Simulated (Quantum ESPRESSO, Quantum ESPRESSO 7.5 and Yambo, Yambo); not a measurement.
**BP (honeycomb monolayer): a self-consistent loop beyond G0W0, cycle by cycle**

Aim: iterate the self-energy on BP (honeycomb monolayer) and follow the gap from cycle to cycle.

Method: PBE and many-body steps on it, plane waves, in Quantum ESPRESSO 7.5 and Yambo 5.3.0.

### 1. The structure

The cell holds 2 atoms: 1 B and 1 P. Cell: a = 3.213 Å, b = 3.213 Å, c = 14.000 Å, α = 90.0°, β = 90.0°, γ = 120.0°. Vacuum lies along c.

As a file:

```cif
data_structure
_symmetry_space_group_name_H-M 'P 1'
_symmetry_Int_Tables_number 1
_cell_length_a 3.2130
_cell_length_b 3.2130
_cell_length_c 14.0000
_cell_angle_alpha 90.000
_cell_angle_beta 90.000
_cell_angle_gamma 120.000
_cell_volume 125.16
loop_
_atom_site_label
_atom_site_type_symbol
_atom_site_fract_x
_atom_site_fract_y
_atom_site_fract_z
_atom_site_occupancy
B1 B 0.33333 0.66667 0.50000 1
P2 P 0.66667 0.33333 0.50000 1
```

The structure was relaxed with PBE. The runs that relaxed it are not among those shown.

### 2. Empty states on the mesh, 6×6×1 mesh, 62 bands

This step: Quantum ESPRESSO 7.5; DFT, PBE, plane waves, norm-conserving pseudopotentials.

The sums over transitions need many empty states on a uniform mesh; this step solves for them.

pw.in reads:

```
&control
  calculation = 'nscf'
  prefix = 'x'
  outdir = 'o'
  pseudo_dir = 'pseudo'
/
&system
  ibrav = 0
  nat = 2
  ntyp = 2
  ecutwfc = 68.0
  nbnd = 62
  force_symmorphic = .true.
/
&electrons
  conv_thr = 1e-9
  electron_maxstep = 80
  diago_full_acc = .true.
  diago_thr_init = 5e-6
/
ATOMIC_SPECIES
  B 10.81 B.upf
  P 30.974 P.upf
CELL_PARAMETERS angstrom
  3.2129854180 -0.0000000000 0.0000000000
  -1.6064927090 2.7825269940 0.0000000000
  0.0000000000 0.0000000000 14.0000000000
ATOMIC_POSITIONS crystal
  B 0.3333333333 0.6666666667 0.5000000000
  P 0.6666666667 0.3333333333 0.5000000000
K_POINTS automatic
  6 6 1 0 0 0
```

Command:

```console
$ OMP_NUM_THREADS=1 mpirun -n 8 pw.x -nk 4 -in pw.in > pw.out
```

The log of the run:

```text
Program PWSCF v.7.5 starts

     This program is part of the open-source Quantum ESPRESSO suite
     for quantum simulation of materials; please cite
         "P. Giannozzi et al., J. Phys.:Condens. Matter 21 395502 (2009);
         "P. Giannozzi et al., J. Phys.:Condens. Matter 29 465901 (2017);
         "P. Giannozzi et al., J. Chem. Phys. 152 154105 (2020);
     in publications or presentations arising from this work. More details at

     Atomic positions and unit cell read from directory:
     o/x.save/

     Message from routine setup:
[...]
k = 0.0000 0.3849 0.0000 (  7982 PWs)   bands (ev):

[...]
23.1326  25.0374  25.7139  25.8094  25.8855  25.9203  26.7400  27.6153
    27.6416  28.9734  29.1792  29.3137  30.6233  30.8557  31.0286  31.0329
    31.6434  31.7528  31.8997  32.0929  32.9647  33.3527

          k = 0.0000-0.5774 0.0000 (  8014 PWs)   bands (ev):

     [... further k-points ...]

     highest occupied, lowest unoccupied level (ev):    -2.4907   -1.5921

     XML data file, pseudopotentials, collected wavefunctions

=------------------------------------------------------------------------------=
   JOB DONE.
=------------------------------------------------------------------------------=
```

It took 3.9 s on 8 MPI ranks of Arm Neoverse V1, shared host; peak memory 0.55 GiB.

This step gave:

```yaml
gap: 0.8986 eV
k_of_the_valence_top: 0.3333, 0.3333, 0
k_of_the_conduction_bottom: 0.3333, 0.3333, 0
least_direct_gap: 0.8986 eV
k_points_computed: 7
lowest_point_of_the_top_converged_band_above_the_valence_top: 32.52 eV
```

On this mesh the gap is 0.899 eV.

The density comes from a self-consistent run that is not shown.

### 3. Conversion and set-up

This step: Yambo 5.3.0; conversion and set-up on PBE, plane waves, norm-conserving pseudopotentials.

The states are converted to the many-body program's format and the q mesh is built.

Command:

```console
$ (cd o/x.save; p2y > p2y.log; mv SAVE ../..); yambo > setup.log
```

The log of the run:

```text
 Yambo, version 5.3.0

 [02] CORE Variables Setup
 =========================

  [02.01] Unit cells
  ==================

  Cell kind             :  HCP
  Atoms in the cell     :  B  P
  number of B  atoms    :  1
  number of P  atoms    :  1

  List of atomic masses
  Mass of B     :  10.81000
  Mass of P     :  30.97400

  List of atomic coordinates    : [cc]
  B1       : -0.30358E-09   3.5055       13.228      order 1
  P1       :   3.03583   1.75274  13.22808  order 2

  Alat factors          :   6.07166   5.25821  26.45617 [a.u.]
  Direct lattice volume :  844.6422 [a.u.]
[...]
BZ  Q-points                                      :   36

 K/Q-points units:
 rlu = crystal or reduced units; cc = cartesian coordinates; iku = interal k-units

 Q [1]          [rlu]:  0.000000  0.000000  0.000000
 Q [2]          [rlu]: -0.77771E-17  0.16667       0.0000
 Q [3]          [rlu]: -0.15554E-16  0.33333       0.0000
 Q [4]          [rlu]:  0.23331E-16 -0.50000       0.0000
 Q [5]          [rlu]:  0.166667  0.166667  0.000000
 Q [6]          [rlu]:  0.166667  0.333333  0.000000
 Q [7]          [rlu]:  0.333333  0.333333  0.000000

  [03.01] X indexes
  =================

   [03.01.01] Sigma indexes
   ========================

 [06] Game Over & Game summary
```

### 4. G0W0

G0W0 replaces the xc potential by the self-energy, built once from these orbitals. Only a window of levels is corrected, while the sums run over the empty bands that the input names.

This step: G0W0 on PBE, plane waves, norm-conserving pseudopotentials.

gw1.in reads:

```
HF_and_locXC
gw0
dyson
ppa
em1d
rim_cut
rim_w
RandQpts= 3000000
RandGvec= 100 RL
CUTGeo= "slab z"
RandGvecW= 9 RL
EXXRLvcs= 68 Ry
VXCRLvcs= 272 Ry
Chimod= "HARTREE"
% BndsRnXp
 1 | 62 |
%
NGsBlkXp= 9.5 Ry
% LongDrXp
 1 | 1 | 0 |
%
% GbndRnge
 1 | 62 |
%
DysSolver= "n"
ExtendOut
PPAPntXp= 27.21138 eV
% QPkrange
 1 | 7 | 1 | 8 |
%
```

Command:

```console
$ OMP_NUM_THREADS=1 mpirun -n 8 yambo -F gw1.in -J gw1 -C gw1 > gw1.log
```

The log of the run:

```text
 Yambo, version 5.3.0

 [02] CORE Variables Setup
 =========================

  [... cell, symmetries and grids as in the set-up ...]

  [02.05] Energies & Occupations
  ==============================

  [X] === General ===
  [X] Electronic Temperature                        :  0.000000  0.000000 [eV K]
  [X] Bosonic    Temperature                        :  0.000000  0.000000 [eV K]
  [X] Finite Temperature mode                       : no
  [X] El. density                                   :  0.63917E+23 [cm-3]
  [X] Fermi Level                                   : -2.490659 [eV]

  [X] === Gaps and Widths ===
  [X] Conduction Band Min                           :  0.898581 [eV]
  [X] Valence Band Max                              :  0.000000 [eV]
  [X] Filled Bands                                  :   4
  [X] Empty Bands                                   :    5   62
  [X] Direct Gap                                    :  0.898581 [eV]
  [X] Direct Gap localized at k                     :   7
  [X] Indirect Gap                                  :  0.898581 [eV]
  [X] Indirect Gap between kpts                     :   7   7
  [X] Last valence band width                       :  2.797049 [eV]
  [X] 1st conduction band width                     :  3.651640 [eV]

 [03] Transferred momenta grid and indexing
 ==========================================

 IBZ Q-points                                      :   7
 BZ  Q-points                                      :   36

 K/Q-points units:
 rlu = crystal or reduced units; cc = cartesian coordinates; iku = interal k-units

 Q [1]          [rlu]:  0.000000  0.000000  0.000000
 Q [2]          [rlu]: -0.77771E-17  0.16667       0.0000
 Q [3]          [rlu]: -0.15554E-16  0.33333       0.0000
 Q [4]          [rlu]:  0.23331E-16 -0.50000       0.0000
 Q [5]          [rlu]:  0.166667  0.166667  0.000000
 Q [6]          [rlu]:  0.166667  0.333333  0.000000
 Q [7]          [rlu]:  0.333333  0.333333  0.000000

 [04] Coloumb potential Random Integration (RIM)
 ===============================================

 Performing RIM of v_slab

  [04.01] RIM initialization
  ==========================

  * Diagonal components only detected *

  8 x (sBL volume)        :  0.065261 [a.u.]
  sBZ random points       :  3000000
  Points outside the sBZ  :  24000829
  RL volume               :  0.293675 [a.u.]
  Integrated volume       :  0.293665 [a.u.]

  [04.02] RIM integrals
  =====================

  Gamma point sphere radius             :  0.046762 [a.u.]
  Points outside the sphere             :  2398884
  [Int_sBZ(q=0) 1/q^2]*(Vol_sBZ)^(-1/3) =:  7.556487
                                 should be <:  7.795600

  Summary of Coulomb integrals for non-metallic bands |Q|[au] RIM/Bare

  Q [1] 0.100000E-4 0.969327 * Q [2] 0.199155 1.031047
  Q [5] 0.344946 1.033524 * Q [3] 0.398309 1.028817
  Q [6] 0.526914 1.019107 * Q [4] 0.597464 1.015072
  Q [7] 0.689892 1.011634
  Non-periodic chartesian directions : none
  Optical renormalization            :  26.45617 [au]
  Polarizability dimension           : length

 [05] Coloumb potential CutOffslab
 =================================

 Cut directionsZ
 Slab Cutoff:Z
 Symmetry test passed : yes

 [06] Dipoles
 ============

  [06.01] Setup: observables and procedures
  =========================================

 [07] Dynamic Dielectric Matrix (PPA)
 ====================================

 [SLK-Inversion]  Pools        :  2
 [SLK-Inversion]  BLACS grid   :  2  2

 [WR./gw1//ndb.pp]---------------------------------------------------------------
  Brillouin Zone Q/K grids (IBZ/BZ)                :    7   36    7   36
  RL vectors                                       :  10053 [WF]
  Coulomb cutoff potential                         : slab z
  Electronic Temperature                           :  0.000000 [K]
  Bosonic    Temperature                           :  0.000000 [K]
  PPA    diel. fun.  energies                      : Perdew, Burke & Ernzerhof(X)+Perdew, Burke & Ernzerhof(C)
[...]
<2|nlXC|2> = -13.98771 -0.10006E-16 <2|lXC|2> = -10.11511 -0.38984E-29
 <3|nlXC|3> = -16.22673 -0.35809E-17 <3|lXC|3> = -13.54004  0.18882E-15
 <4|nlXC|4> = -16.22674  0.13887E-16 <4|lXC|4> = -13.54005 -0.23602E-16
 <5|nlXC|5> = -1.492942 -0.18575E-17 <5|lXC|5> = -4.001646 -0.11801E-16
 <6|nlXC|6> = -6.549077 -0.57219E-17 <6|lXC|6> = -11.86839 -0.94408E-16
[...]
Corrections @ K [2] :  [eV]
[...]
Corrections @ K [3] :  [eV]
[...]
Corrections @ K [4] :  [eV]
[...]
Corrections @ K [5] :  [eV]
[...]
Corrections @ K [6] :  [eV]
[...]
Corrections @ K [7] :  [eV]
[...]
<6|nlXC|6> = -3.315391  0.27037E-17 <6|lXC|6> = -7.644866 -0.47204E-16
 <7|nlXC|7> = -5.011798 -0.56466E-18 <7|lXC|7> = -10.95562 -0.31043E-28
 <8|nlXC|8> = -4.846624  0.15492E-17 <8|lXC|8> = -10.16078  0.18882E-15

  [08.01] Hartree-Fock occupations report
  =======================================

  [Hartree-Fock] === General ===
  [Hartree-Fock] Electronic Temperature             :  0.000000  0.000000 [eV K]
  [Hartree-Fock] Bosonic    Temperature             :  0.000000  0.000000 [eV K]
  [Hartree-Fock] Finite Temperature mode            : no
  [Hartree-Fock] El. density                        :  0.63917E+23 [cm-3]
  [Hartree-Fock] Fermi Level                        : -2.490659 [eV]

  [Hartree-Fock] === Gaps and Widths ===
  [Hartree-Fock] Conduction Band Min                :  4.287103 [eV]
  [Hartree-Fock] Valence Band Max                   : -1.017272 [eV]
  [Hartree-Fock] Filled Bands                       :   4
  [Hartree-Fock] Empty Bands                        :    5   62
  [Hartree-Fock] Direct Gap                         :  5.304375 [eV]
  [Hartree-Fock] Direct Gap localized at k          :   7
  [Hartree-Fock] Indirect Gap                       :  5.304375 [eV]
  [Hartree-Fock] Indirect Gap between kpts          :   7   7
  [Hartree-Fock] Last valence band width            :  4.734672 [eV]
  [Hartree-Fock] 1st conduction band width          :  5.656622 [eV]

 [09] Dyson equation: Newton solver
 ==================================

  [09.01] RIM-W interpolation
  ===========================

  [WARNING] RIM-W works only for 2D semiconductors with slab cutoff
  Found compatible q grid: 2D
  q_min[ 1 ]:  0.16667      0.13798E-11   0.0000     [rlu]
   0.166667  0.083333  0.000000 [iku]
  q_min[ 2 ]:  0.77771E-17  0.16667       0.0000     [rlu]
   0.77771E-17  0.16667       0.0000     [iku]
  G-vectors :   9
  G-vectors loaded:   63
  Number of interpolated frequencies:  2

  Evaluating coefficients q = 0
  Evaluating coefficients q = 0

  [09.02] RIM-W integrals
  =======================

  8 x (sBL volume)        :  0.065261 [a.u.]
  sBZ random points       :  3000000
  Points outside the sBZ  :  24000829
  RL volume               :  0.293675 [a.u.]
  Integrated volume       :  0.293665 [a.u.]

  [09.03] RIM integrals
  =====================

  Comparison between head Wc = W - v averages: < Wc > [au] RIM-W/RIM

   < -Wc [Q = 1] > 0.475570E-1 0.101064E-3 * < -Wc [Q = 2] > 0.004699 0.004475
   < -Wc [Q = 3] > 0.749521E-3 0.729220E-3 * < -Wc [Q = 4] > 0.237672E-3 0.234471E-3
   < -Wc [Q = 5] > 0.001117 0.001078 * < -Wc [Q = 6] > 0.340794E-3 0.335176E-3
   < -Wc [Q = 7] > 0.156844E-3 0.155284E-3

  Comparison between head Wc = W - v averages: < Wc > [au] RIM-W/RIM

   < -Wc [G = 1,G`=0] > 0.475570E-1 0.101064E-3 * < -Wc [G = 2,G`=0] >-0.002528 0.000000
   < -Wc [G = 3,G`=0] >-0.002528 0.000000 * < -Wc [G = 4,G`=0] > 0.216807E-3  0.00000
   < -Wc [G = 5,G`=0] > 0.216807E-3  0.00000 * < -Wc [G = 6,G`=0] >-0.751395E-4  0.00000
   < -Wc [G = 7,G`=0] >-0.751395E-4  0.00000 * < -Wc [G = 8,G`=0] >-0.473313E-5  0.00000
   < -Wc [G = 9,G`=0] >-0.473313E-5  0.00000

 [10] G0W0 (W PPA)
 =================

 [  GW  ] Bands range     :    1   62
 [GW/PPA] G damping       :  0.100000 [eV]

 QP @ state[ 1 ] K range:   1   7
 QP @ state[ 1 ] b range:   1   8

  Sc/G bands                                       :    1   62
  Sc/G damping                                     :  0.100000 ev
  Sc bands terminator                              : no
  Sx RL components                                 :   7923

  QP @ state[ 1 ] K range                          :   1   7
  QP @ state[ 1 ] b range                          :   1   8
  GF energies kind                                 : Perdew, Burke & Ernzerhof(X)+Perdew, Burke & Ernzerhof(C)
  GF WF`s kind                                     : Perdew, Burke & Ernzerhof(X)+Perdew, Burke & Ernzerhof(C)
  Xs energies kind                                 : Perdew, Burke & Ernzerhof(X)+Perdew, Burke & Ernzerhof(C)
  Xs WF`s kind                                     : Perdew, Burke & Ernzerhof(X)+Perdew, Burke & Ernzerhof(C)

 [14] Game Over & Game summary
```

This step gave:

```
G0W0 gap on the mesh                         : 1.847 eV
starting gap on the mesh                     : 0.8986 eV
k of the valence top                         : 0.3333, 0.3333, 0
k of the conduction bottom                   : 0.3333, 0.3333, 0
least direct G0W0 gap on the computed points : 1.847 eV
Z at the valence top                         : 0.6733
Z at the conduction bottom                   : 0.6692
```

The gap on the mesh goes from 0.90 eV to 1.85 eV, a correction of +0.95 eV.

### 5. evGW0, cycle 1

This step: evGW0 on PBE, plane waves, norm-conserving pseudopotentials.

gw2.in, as its differences from gw1.in of step 4:

```diff
@@ -30 +30,2 @@
 %
+GfnQPdb= "E < ./gw1/ndb.QP"
```

Command:

```console
$ OMP_NUM_THREADS=1 mpirun -n 8 yambo -F gw2.in -J gw2,gw1_W -C gw2 > gw2.log
```

The log of the run:

```text
 Yambo, version 5.3.0

 [02] CORE Variables Setup
 =========================

  [... cell, symmetries and grids as in the set-up ...]

  [02.05] Energies & Occupations
  ==============================

  [X] === General ===
  [X] Electronic Temperature                        :  0.000000  0.000000 [eV K]
  [X] Bosonic    Temperature                        :  0.000000  0.000000 [eV K]
  [X] Finite Temperature mode                       : no
  [X] El. density                                   :  0.63917E+23 [cm-3]
  [X] Fermi Level                                   : -2.490659 [eV]

  [X] === Gaps and Widths ===
  [X] Conduction Band Min                           :  0.898581 [eV]
  [X] Valence Band Max                              :  0.000000 [eV]
  [X] Filled Bands                                  :   4
  [X] Empty Bands                                   :    5   62
  [X] Direct Gap                                    :  0.898581 [eV]
  [X] Direct Gap localized at k                     :   7
  [X] Indirect Gap                                  :  0.898581 [eV]
  [X] Indirect Gap between kpts                     :   7   7
  [X] Last valence band width                       :  2.797049 [eV]
  [X] 1st conduction band width                     :  3.651640 [eV]

 [03] Transferred momenta grid and indexing
 ==========================================

 IBZ Q-points                                      :   7
 BZ  Q-points                                      :   36

 K/Q-points units:
 rlu = crystal or reduced units; cc = cartesian coordinates; iku = interal k-units

 Q [1]          [rlu]:  0.000000  0.000000  0.000000
 Q [2]          [rlu]: -0.77771E-17  0.16667       0.0000
 Q [3]          [rlu]: -0.15554E-16  0.33333       0.0000
[...]
[G+QP] Direct Gap localized at k                  :   7
  [G+QP] Indirect Gap                               :  1.847263 [eV]
  [G+QP] Indirect Gap between kpts                  :   7   7
  [G+QP] Last valence band width                    :  2.938256 [eV]
  [G+QP] 1st conduction band width                  :  3.756535 [eV]

  [coarse-grid] Minimum Bare Gap        [ev]:  0.898581
  [coarse-grid] Minimum Gap Correction  [ev]:  0.948682

  Eqp @ K [1]
  -13.39317  -4.33770  -1.60183  -1.60199   4.19652   6.01468   6.01484   5.34493
  Eqp @ K [2]
  -13.00560  -3.86717  -3.50385  -2.31632   5.14470   4.89812   5.87381   6.16289
  Eqp @ K [3]
  -11.91451  -6.59248  -3.31476  -2.49687   4.37976   4.54129   6.30560   7.45187
  Eqp @ K [4]
  -10.70203  -8.51890  -3.70507  -1.07799   2.36963   4.02682   8.54991   9.14709
  Eqp @ K [5]
  -12.20454  -5.41526  -3.83996  -2.93826   5.60380   6.09138   5.96648   7.61253
  Eqp @ K [6]
  -10.88533  -7.73529  -4.97411  -1.25493   2.97982   6.15856   7.86214   8.40640
  Eqp @ K [7]
  -10.07271  -8.16505  -6.39425   0.00000   1.84726   7.20421   8.54204   9.61827

 [08] Dipoles
 ============

  [08.01] Setup: observables and procedures
  =========================================

 [09] Dynamic Dielectric Matrix (PPA)
 ====================================

  Sc/G bands                                       :    1   62
  Sc/G damping                                     :  0.100000 ev
  Sc bands terminator                              : no
  Sx RL components                                 :   7923

  QP @ state[ 1 ] K range                          :   1   7
  QP @ state[ 1 ] b range                          :   1   8
  GF energies kind                                 : Perdew, Burke & Ernzerhof(X)+Perdew, Burke & Ernzerhof(C)+ E < ./gw1/ndb.QP + @E Fit
  GF WF`s kind                                     : Perdew, Burke & Ernzerhof(X)+Perdew, Burke & Ernzerhof(C)
  Xs energies kind                                 : Perdew, Burke & Ernzerhof(X)+Perdew, Burke & Ernzerhof(C)
  Xs WF`s kind                                     : Perdew, Burke & Ernzerhof(X)+Perdew, Burke & Ernzerhof(C)

 [16] Game Over & Game summary
```

Numbers from this step:

```
quasiparticle gap on the mesh                         : 2.066 eV
gap of the density functional on the mesh             : 0.8986 eV
k of the valence top                                  : 0.3333, 0.3333, 0
k of the conduction bottom                            : 0.3333, 0.3333, 0
least direct quasiparticle gap on the computed points : 2.066 eV
Z at the valence top                                  : 0.6771
Z at the conduction bottom                            : 0.7314
```

Against G0W0 in Yambo (6×6×1 mesh, 62 bands, screening to 129.3 eV, Godby-Needs plasmon pole), the gap moves by +0.218 eV.

The program's own table gives 2.320 eV, which is too large where the input levels are shifted: this version takes Σc at the unshifted level E₀, yet steps from the shifted one. The value above is the Newton step from E₀, E₀ + Z(Σc + Σx − Vxc), rebuilt from the printed columns.

[end of part 1 of 2]

[Paths, hosts, dates, memory and timing lines, banners, echoed tables and standing remarks are left out of the program output.]

[Logs are printed without paths, hosts, clocks, repeated set-up lines and the standing remarks that a program may print on its own settings, such as how far it seeks lower states.]

[Runs of the session that timed out or met a known fault of the program may be left out.]

[Hosts, paths, dates, database ids (printed as entryN), source tags and the programs' standing remarks are cut or masked in the printed files.]
